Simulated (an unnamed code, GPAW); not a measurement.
**Work function of Ta2NOS MXene under honeycomb BP, AB at several levels**

How far do functional and basis move the work function of Ta2NOS MXene under honeycomb BP, AB?

Calculated with GPAW 26.7.0 and the unnamed code; unnamed-code plane waves; layer without images along its normal, relaxation of atoms and in-plane cell, with D3(BJ) dispersion; PAW set soft_1, in the first sound run; inputs show where later runs differ.

**1. Starting point**

The cell holds 7 atoms: 1 S, 2 Ta, 1 N, 1 O, 1 P and 1 B. Cell: a = 3.182 Å, b = 3.182 Å, c = 24.583 Å, α = 90.0°, β = 90.0°, γ = 120.0°. Regions: layer 1: Ta2NOS MXene, 5 atoms (1 S, 2 Ta, 1 N and 1 O); layer 2: honeycomb BP, 2 atoms (1 P and 1 B). Vacuum lies along c.

**2. Relaxing the atoms**

The atoms are relaxed first, since the surface dipole, and with it the work function, follows the positions of the outer layers.

input.yaml

```yaml
crystal:
  lattice:
    - [3.18229, 0.0, 0.0]
    - [-1.591145, 2.7559439822, 0.0]
    - [0.0, 0.0, 24.5829259374]
  atoms:
    - { symbol: S, position: [0.3333333333, 0.6666666667, 0.3254291218] }
    - { symbol: Ta, position: [0.6666666667, 0.3333333333, 0.3997639806], spin: 1.0 }
    - { symbol: "N", position: [0.0, 0.0, 0.450397222] }
    - { symbol: Ta, position: [0.3333333333, 0.6666666667, 0.5010304634], spin: 1.0 }
    - { symbol: O, position: [0.6666666667, 0.3333333333, 0.5505010255] }
    - { symbol: P, position: [0.0, 0.0, 0.6745708782] }
    - { symbol: B, position: [0.6666666667, 0.3333333333, 0.6745708782] }
  periodic: [true, true, false]
magnetization:
  spin_polarized: true
kpoints:
  mp_grid: { grid: [12, 12, 1] }
hamiltonian:
  xc: pbe
  dispersion: d3bj
  pseudopotentials: { kind: paw, paw: { folder: soft_1 } }
scf:
  occupations: { method: fermi_dirac, width: 0.05 }
relax:
  f_tol: 0.01
  max_steps: 90
  cell: {}
```

The run is started by

```
$ dft run input.yaml --threads 4 --pin off --max-ram 8192MiB --backend cpu --events-out ev --progress --plain --runs-dir out
```

Numbers of over 12 decimals in the logs are rounded to 6 here.

Output:

```text
Warning: crystal.periodic: the lattice vector that does not repeat stood 0.000° off the slab's normal, 24.583 Å along it as the deck builds it. The run solves the slab on a vector along the normal, 40.966 Å long, with every atom where it was (on the deck's vector they left 16.00 Å outside them, and the widest stretch free of ions among them is 3.05 Å). A fractional position that the run reports is one of the run's ce [...]
crystal.periodic: the lattice vector that does not repeat stood 0.000° off the slab's normal, 24.583 Å along it as the deck builds it. The run solves the slab on a vector along the normal, 40.966 Å long, with every atom where it was (on the deck's vector they left 16.00 Å outside them, and the widest stretch free of ions among them is 3.05 Å). A fractional position that the run reports is one of the run's cell, which [...]
Engine: dft, x86_64-unknown-linux-gnu
Pseudopotentials: kind: paw
Pseudopotential: S, paw, valence charge 6, recommended cutoff 420 eV (normal), soft_1/S.paw
Pseudopotential: Ta, paw, valence charge 13, recommended cutoff 420 eV (normal), soft_1/Ta.paw
Pseudopotential: N, paw, valence charge 5, recommended cutoff 420 eV (normal), soft_1/N.paw
Pseudopotential: O, paw, valence charge 6, recommended cutoff 420 eV (normal), soft_1/O.paw
Pseudopotential: P, paw, valence charge 5, recommended cutoff 420 eV (normal), soft_1/P.paw
Pseudopotential: B, paw, valence charge 3, recommended cutoff 420 eV (normal), soft_1/B.paw
Functional definition: PBE
  parameter kappa = 0.804
  parameter beta = 0.066725
  exchange = pbe_x(kappa = kappa, mu = beta*pi^2/3)
  correlation = pbe_c(beta = beta)
Crystal: 7 atoms, lattice volume = 359.279 Å³
Basis set: ecut = 420 eV, 7073 PW (Γ), exchange–correlation on 48×48×576 points (8 copies of the dense FFT grid, shifted against one another)
Bands: 34, of which v1, the nominal top of the filled ones, is band 26 counted from 1 (25 counted from 0)
Symmetry: 6 space group operations
Space group: P3m1 (ITA 156), of the structure as read, at distance tolerance 7.1e-5 Å
Magnetic group: BNS 156.49 (UNI 1279), of the structure as read, at distance tolerance 7.1e-5 Å
k-points: 19 of 144 (time reversal used)
Non-local potential: S, projectors of the file, l = 0: 2, l = 1: 2, l = 2: 1
Non-local potential: Ta, projectors of the file, l = 0: 3, l = 1: 2, l = 2: 2, l = 3: 1
Non-local potential: N, projectors of the file, l = 0: 2, l = 1: 2, l = 2: 1
Non-local potential: O, projectors of the file, l = 0: 2, l = 1: 2, l = 2: 1
Non-local potential: P, projectors of the file, l = 0: 2, l = 1: 2, l = 2: 1
Non-local potential: B, projectors of the file, l = 0: 2, l = 1: 2, l = 2: 1
PAW form: soft (Blöchl's): semilocal exchange-correlation on the pseudo side does not see the compensation charge
PAW one-centre angular grid: S, 110 points (default); XC on 64 Gauss nodes
PAW one-centre angular grid: Ta, 590 points (default); XC on 64 Gauss nodes
PAW one-centre angular grid: N, 110 points (default); XC on 64 Gauss nodes
PAW one-centre angular grid: O, 110 points (default); XC on 64 Gauss nodes
PAW one-centre angular grid: P, 110 points (default); XC on 64 Gauss nodes
PAW one-centre angular grid: B, 110 points (default); XC on 64 Gauss nodes
Starting moments: Σ|m| = 2 μB on 2 of 7 sites
Initial wavefunctions: pseudopotential atomic-orbital guess
Functional: x = pbe(κ = 0.804, μ = 0.219515), c = pbe(β = 0.066725)
SCF iter   1: F=—  HF=-22641.206247 eV  |F-HF|=—  |Δ(HF+E_count)|=         —  Δρ=3.17e-2 (↑3.17e-2 ↓2.92e-2)  dr2=1.66e1  dr2_m=1.41e-1  M=0.627 μB ∫|m|=0.820 μB  β_m=0.30  ethr=3.10e-3  ⟨swp⟩=15.2  Hψ=10765  notcnv=0  defer=1
Mixer restart at iter 1: flushing history
preconditioner: auto → LDOS  [metal: Δε(μ)=0.023 eV  Ē_g=9.620 eV  σ=0.050 eV  W_gap=0.12  n_scr=24 (ndim 8)  ℏωp=11.3 eV  f_vac=0.690  D(μ)=2.09/eV (n_scr^D=12)]
spin=Collinear: LDOS preconditioning applied to the charge; magnetization (m = ρ↑ − ρ↓) channel mixes plain (no charge-response kernel on spin).
SCF iter   2: F=—  HF=-22638.385114 eV  |F-HF|=—  |Δ(HF+E_count)|=    2.82e0  Δρ=1.84e-2 (↑1.84e-2 ↓1.61e-2)  dr2=5.18e0  dr2_m=9.24e-2  M=0.443 μB ∫|m|=0.663 μB  β_m=0.46  ethr=3.10e-3  ⟨swp⟩=3.8  Hψ=3134  notcnv=0  defer=55
SCF iter   3: F=—  HF=-22637.393665 eV  |F-HF|=—  |Δ(HF+E_count)|=   9.91e-1  Δρ=5.47e-3 (↑5.47e-3 ↓4.52e-3)  dr2=2.13e-1  dr2_m=2.03e-2  M=0.228 μB ∫|m|=0.399 μB  β_m=0.49  ethr=3.10e-3  ⟨swp⟩=4.1  Hψ=3237  notcnv=0  defer=60
SCF iter   4: F=—  HF=-22637.464830 eV  |F-HF|=—  |Δ(HF+E_count)|=         —  Δρ=3.08e-3 (↑3.08e-3 ↓2.59e-3)  dr2=2.85e-2  dr2_m=1.59e-2  M=0.051 μB ∫|m|=0.142 μB  β_m=0.49  ethr=4.18e-4  ⟨swp⟩=3.1  Hψ=2979  notcnv=0  defer=60
SCF iter   5: F=—  HF=-22637.467827 eV  |F-HF|=—  |Δ(HF+E_count)|=   3.00e-3  Δρ=1.49e-3 (↑1.49e-3 ↓1.28e-3)  dr2=4.36e-3  dr2_m=4.55e-3  M=0.029 μB ∫|m|=0.088 μB  β_m=0.66  ethr=5.59e-5  ⟨swp⟩=3.3  Hψ=2770  notcnv=0  defer=57
SCF iter   6: F=—  HF=-22637.471096 eV  |F-HF|=—  |Δ(HF+E_count)|=   3.27e-3  Δρ=3.58e-4 (↑2.87e-4 ↓3.58e-4)  dr2=1.25e-3  dr2_m=2.70e-4  M=0.006 μB ∫|m|=0.027 μB  β_m=0.62  ethr=8.54e-6  ⟨swp⟩=3.3  Hψ=2944  notcnv=0  defer=63
SCF iter   7: F=—  HF=-22637.471042 eV  |F-HF|=—  |Δ(HF+E_count)|=   5.37e-5  Δρ=1.89e-4 (↑1.72e-4 ↓1.89e-4)  dr2=2.24e-4  dr2_m=8.95e-5  M=0.003 μB ∫|m|=0.016 μB  β_m=0.66  ethr=2.45e-6  ⟨swp⟩=4.0  Hψ=2573  notcnv=0  defer=63
SCF iter   8: F=—  HF=-22637.471087 eV  |F-HF|=—  |Δ(HF+E_count)|=   4.51e-5  Δρ=7.18e-5 (↑7.18e-5 ↓6.36e-5)  dr2=9.28e-6  dr2_m=1.27e-5  M=0.001 μB ∫|m|=0.006 μB  β_m=0.70  ethr=4.38e-7  ⟨swp⟩=3.5  Hψ=2700  notcnv=0  defer=63
SCF iter   9: F=—  HF=-22637.471103 eV  |F-HF|=—  |Δ(HF+E_count)|=   1.52e-5  Δρ=2.03e-5 (↑2.03e-5 ↓1.93e-5)  dr2=1.40e-6  dr2_m=1.11e-6  M=0.000 μB ∫|m|=0.002 μB  β_m=0.75  ethr=1.82e-8  ⟨swp⟩=3.4  Hψ=3038  notcnv=0  defer=63
SCF iter  10: F=—  HF=-22637.471104 eV  |F-HF|=—  |Δ(HF+E_count)|=   1.52e-6  Δρ=6.44e-6 (↑4.53e-6 ↓6.44e-6)  dr2=3.80e-7  dr2_m=6.89e-8  M=-0.000 μB ∫|m|=0.000 μB  β_m=0.72  ethr=2.74e-9  ⟨swp⟩=3.3  Hψ=2801  notcnv=0  defer=63
SCF iter  11: F=—  HF=-22637.471104 eV  |F-HF|=—  |Δ(HF+E_count)|=   5.97e-8  Δρ=1.57e-6 (↑1.57e-6 ↓1.34e-6)  dr2=1.30e-8  dr2_m=4.56e-9  M=-0.000 μB ∫|m|=0.000 μB  β_m=0.75  ethr=7.45e-10  ⟨swp⟩=3.2  Hψ=2581  notcnv=0  defer=63
SCF iter  12: F=—  HF=-22637.471104 eV  |F-HF|=—  |Δ(HF+E_count)|=   2.37e-8  Δρ=7.14e-7 (↑4.30e-7 ↓7.14e-7)  dr2=2.61e-9  dr2_m=7.51e-10  M=-0.000 μB ∫|m|=0.000 μB  β_m=0.77  ethr=2.54e-11  ⟨swp⟩=3.8  Hψ=3228  notcnv=0  defer=63
[...]
relax step   5: F+E_penalty+E_count = -22638.13390822 eV  Δ(F+E_penalty+E_count) = -2.869e-4 eV  max|allowed force component| = 8.626e-2 eV/Å  Δτ_max = 0.0561 Å  P = +0.228 N/m  Ω = 361.816 Å³  energy of the carried Pulay correction = -7.069e-4 eV  fix = [c, alpha, beta]  reactions: c +0.000 N/m  (10 SCF iters, dr2 threshold 7.00e-7 eV, accepted)
[...]
relax step   6: F+E_penalty+E_count = -22638.13448017 eV  Δ(F+E_penalty+E_count) = -5.720e-4 eV  max|allowed force component| = 5.119e-2 eV/Å  Δτ_max = 0.0314 Å  P = +0.114 N/m  Ω = 362.081 Å³  energy of the carried Pulay correction = -7.804e-4 eV  fix = [c, alpha, beta]  reactions: c +0.000 N/m  (9 SCF iters, dr2 threshold 4.65e-7 eV, accepted)
[...]
relax step   7: F+E_penalty+E_count = -22638.13457257 eV  Δ(F+E_penalty+E_count) = -9.239e-5 eV  max|allowed force component| = 1.794e-2 eV/Å  Δτ_max = 0.0040 Å  P = -0.058 N/m  Ω = 362.217 Å³  energy of the carried Pulay correction = -8.182e-4 eV  fix = [c, alpha, beta]  reactions: c -0.000 N/m  (7 SCF iters, dr2 threshold 1.64e-7 eV, accepted)
[...]
relax step   8: F+E_penalty+E_count = -22638.13460422 eV  Δ(F+E_penalty+E_count) = -3.166e-5 eV  max|allowed force component| = 2.089e-3 eV/Å  Δτ_max = 0.0011 Å  P = -0.002 N/m  Ω = 362.156 Å³  energy of the carried Pulay correction = -8.012e-4 eV  fix = [c, alpha, beta]  reactions: c -0.000 N/m  (7 SCF iters, dr2 threshold 2.01e-8 eV, accepted)
Initial wavefunctions: pseudopotential atomic-orbital guess (no wavefunctions were taken with the density)
iter 1 solved again at ethr=6.36e-7 eV; its pass at ethr=3.10e-3 eV (dr2=3.24e-4 eV) is discarded
SCF iter   1: F=—  HF=-22638.134957 eV  |F-HF|=—  |Δ(HF+E_count)|=         —  Δρ=1.87e-5 (↑1.87e-5 ↓1.87e-5)  dr2=2.68e-7  dr2_m=1.09e-11  M=0.000 μB ∫|m|=0.000 μB  β_m=0.65  ethr=6.36e-7  ⟨swp⟩=6.8  Hψ=17690  notcnv=0
eigensolver tolerance schedule: the retry pair's looser diagonalisation over-reported the residual by 1208.92 of it (diagonalisation noise at 0.33 of the residual, at the tolerance the schedule requests for it); recorded, not acted on — ethr = c·dr2/N_el stays at c = 1.0e-1
spin=Collinear: LDOS preconditioning applied to the charge; magnetization (m = ρ↑ − ρ↓) channel mixes plain (no charge-response kernel on spin).
SCF iter   2: F=—  HF=-22638.135341 eV  |F-HF|=—  |Δ(HF+E_count)|=   3.83e-4  Δρ=6.52e-6 (↑6.52e-6 ↓6.52e-6)  dr2=6.34e-8  dr2_m=2.60e-12  M=0.000 μB ∫|m|=0.000 μB  β_m=0.54  ethr=5.26e-10  ⟨swp⟩=5.5  Hψ=4701  notcnv=0
SCF iter   3: F=—  HF=-22638.135411 eV  |F-HF|=—  |Δ(HF+E_count)|=   6.98e-5  Δρ=3.05e-6 (↑3.05e-6 ↓3.05e-6)  dr2=7.77e-9  dr2_m=1.07e-12  M=0.000 μB ∫|m|=0.000 μB  β_m=0.62  ethr=1.24e-10  ⟨swp⟩=4.0  Hψ=2600  notcnv=0
SCF iter   4: F=—  HF=-22638.135447 eV  |F-HF|=—  |Δ(HF+E_count)|=   3.66e-5  Δρ=3.16e-7 (↑3.16e-7 ↓3.15e-7)  dr2=2.24e-9  dr2_m=8.37e-14  M=0.000 μB ∫|m|=0.000 μB  β_m=0.53  ethr=1.52e-11  ⟨swp⟩=4.5  Hψ=3026  notcnv=0
SCF iter   5: F=—  HF=-22638.135448 eV  |F-HF|=—  |Δ(HF+E_count)|=   1.09e-6  Δρ=9.96e-8 (↑9.95e-8 ↓9.96e-8)  dr2=1.82e-10  dr2_m=2.90e-14  M=0.000 μB ∫|m|=0.000 μB  β_m=0.52  ethr=4.39e-12  ⟨swp⟩=3.9  Hψ=2246  notcnv=0
SCF iter   6: F=—  HF=-22638.135453 eV  |F-HF|=—  |Δ(HF+E_count)|=   4.39e-6  Δρ=4.09e-8 (↑4.00e-8 ↓4.09e-8)  dr2=3.14e-11  dr2_m=1.86e-14  M=0.000 μB ∫|m|=0.000 μB  β_m=0.65  ethr=1.00e-12  ⟨swp⟩=5.2  Hψ=3295  notcnv=0
SCF iter   7: F=-22638.135453 eV  HF=-22638.135453 eV  |F-HF|=3.93e-9  |Δ(HF+E_count)|=   2.43e-8  Δρ=1.52e-8 (↑1.45e-8 ↓1.52e-8)  dr2=4.41e-12  dr2_m=4.41e-15  M=0.000 μB ∫|m|=0.000 μB  ethr=1.00e-12  ⟨swp⟩=9.1  Hψ=8917  notcnv=0
the starting moments were not kept: the SCF closed with an absolute magnetisation of 9.6e-8 μB, where they sum to 2 μB in size (2 sites). That is at most 0.1 of that sum. Measured as dr2_m measures the in/out step, that magnetisation stands 1.0e-15 eV from none, at or under the dr2_threshold of 2.0e-11 eV: it is no larger than a step whose dr2_m would equal this threshold.
SCF 9 converged in 7 iterations: F = -22638.135453 eV  dr2 = 4.41e-12
relax step   9: F+E_penalty+E_count = -22638.13545256 eV  Δ(F+E_penalty+E_count) = -8.483e-4 eV  max|allowed force component| = 2.147e-3 eV/Å  Δτ_max = 0.0000 Å  P = +0.018 N/m  Ω = 362.156 Å³  fix = [c, alpha, beta]  reactions: c +0.000 N/m  stress off target by 1.83e-2 N/m on what of the cell is left free  SCF on the basis re-selected at this cell (its energy is not comparable with the rows above)  (7 SCF iters)
basis re-selected at this cell: Δ(F+E_penalty+E_count) = -8.483e-4 eV, ΔP = +0.021 N/m vs the last step (what re-selecting the basis moved, of the pressure what is left beyond the Pulay correction that the steps carried, after the strain that the cell walked since its last selection, with what the two solves' SCF thresholds leave and, on support functions, any second-order correction that the steps lacked; it is no m [...]
SCF converged after 7 iterations
Magnetization: 0.0000 μB (25.5000 up, 25.5000 down)
Absolute magnetization: 0.0000 μB (∫|ρ↑−ρ↓|, with the PAW one-centre terms)
Spin contamination: 0.0000 ħ² per cell (⟨S²⟩ above its minimum at these occupations)
Per-site moments (μB) at R_I (Å): [(5.5356874403541405e-9, 1.012689), (-4.390738302349037e-9, 0.916139), (-5.590322463601407e-9, 0.887741), (1.081408904265892e-8, 0.874402), (-1.6392950196417346e-8, 0.874402), (3.0279161042158253e-9, 0.760913), (-4.4976401876045664e-9, 0.760913)]
Free energy (F): -22638.135453 eV
Harris-Foulkes:  -22638.135453 eV  (|F-HF|=3.93e-9)
Internal energy: -22638.124836 eV  (E = F + TS)
E sigma→0 (E₀):  -22638.130144 eV
Entropy (-TS):   -0.010616 eV (-1.517 meV/atom)
Fermi energy:    -5.012775 eV
--- Per-component energies (eV) ---
  E_band       = -1217.026164
  E_kinetic    = 1309.518205
  E_local      = -198756.494143  (includes V_loc(G=0)·N_el)
  E_nonlocal   = 141.385808
  E_hartree    = 98597.694423
  E_xc         = -968.993081
  E_vxc        = -817.377761  (∫ρ·V_xc dr)
  E_paw        = -18145.049217  (= ΣΔE_a)
  E_vpaw       = -289.449378  (= ΣTr[D̂ρ^β])
  E_aug_tail   = 0.001751  (compensation charges beyond the density's cutoff)
  E_ewald      = 95185.764817
  E_disp       = -1.953399  (pairwise vdW)
  E_smearing   = -0.010616  (= −TS)
  E_closure    = 0.000000  (closes the sum)
  Σ components = -22638.135453   (vs F -22638.135453, Δ=0.00e0)
--- Forces (eV/Å), atoms counted from 1 ---
  atom   1  S      0.00000000     0.00000000     0.00214711
  atom   2  Ta    -0.00000000    -0.00000000    -0.00152254
  atom   3  N     -0.00000000    -0.00000000    -0.00062321
  atom   4  Ta     0.00000000    -0.00000000    -0.00003505
  atom   5  O      0.00000000    -0.00000000     0.00016269
  atom   6  P      0.00000000    -0.00000000    -0.00014090
  atom   7  B      0.00000000    -0.00000000     0.00001121
  max |Σ_I F_I| component: 6.90e-7 eV/Å
--- 2D stress c σ (N/m, compression-positive) ---
        0.018255       0.000000      -0.000000
       -0.000000       0.018255       0.000000
       -0.000000       0.000000       0.000000
  P = ½ c Tr σ = 0.0183 N/m
--- Relaxed structure (8 steps of the walk, 8 accepted, 1 SCFs on fresh bases) ---
  F+E_penalty+E_count = -22638.13545256 eV   max|allowed force component| = 2.147e-3 eV/Å   (the final SCF, on the basis selected at the relaxed cell)
  cell:  # Å, volume = 362.1562 Å³
    - [3.195006, 0, 0]
    - [-1.597503, 2.766956, 0]
    - [0, 0, 40.965852]
  atoms:
    - { symbol: S, position: [0.333333, 0.666667, 0.202391] }
    - { symbol: Ta, position: [0.666667, 0.333333, 0.241936] }
    - { symbol: N, position: [-1.057355261613156e-17, 1.0573552616131703e-17, 0.272129] }
    - { symbol: Ta, position: [0.333333, 0.666667, 0.299189] }
    - { symbol: O, position: [0.666667, 0.333333, 0.324683] }
    - { symbol: P, position: [-1.0573552616131744e-17, 1.0573552616131348e-17, 0.402881] }
    - { symbol: B, position: [0.666667, 0.333333, 0.402845] }
```

The job ended after 3.2 min (4 threads of AMD EPYC 7R13 (Zen 3), shared host; peak memory 1 GiB; 11 min of CPU time).

Step by step:

```
step  energy less that of the first step (eV)  largest force component (eV/Å)  volume (Å³)
   1                                   0.0000                          2.6299       359.28
   2                                  -0.5856                          0.7841       357.85
   3                                  -0.6311                          0.9197       363.12
   4                                  -0.6625                          0.1331       361.42
   5                                  -0.6628                          0.0863       361.82
   6                                  -0.6634                          0.0512       362.08
   7                                  -0.6635                          0.0179       362.22
   8                                  -0.6635                          0.0021       362.16
  9*                                  -0.6643                          0.0021       362.16
```

Relaxation steps marked * repeat the geometry before them on a plane-wave basis chosen anew for their cell, so energy and pressure can jump there.

The run keeps the 6 symmetry operations that it works with, so distortions that break them were not tested.

```
cell as run  before  after  change
      a (Å)   3.182  3.195  +0.4 %
      b (Å)   3.182  3.195  +0.4 %
```

The atoms that moved most (Å, along periodic axes as changes of fractional coordinates times the final cell, across vacuum about the mean position):

```
atom     dx     dy      dz  length
  S1  0.000  0.000   0.291   0.291
  O5  0.000  0.000  -0.232   0.232
 Ta2  0.000  0.000   0.084   0.084
  B7  0.000  0.000  -0.080   0.080
  P6  0.000  0.000  -0.079   0.079
  N3  0.000  0.000   0.076   0.076
 Ta4  0.000  0.000  -0.060   0.060
```

Numbers from this step:

- free energy: -22638.1355 eV
- smearing term TS: 0.01062 eV
- symmetry operations: 6

The relaxation lowered the energy of the cell by 0.664 eV.

[end of part 1 of 4]

[Logs are printed without paths, hosts, clocks, repeated set-up lines and the standing remarks that a program may print on its own settings, such as how far it seeks lower states.]

[Hosts, paths, dates, database ids (printed as entryN), source tags and the programs' standing remarks are cut or masked in the printed files.]
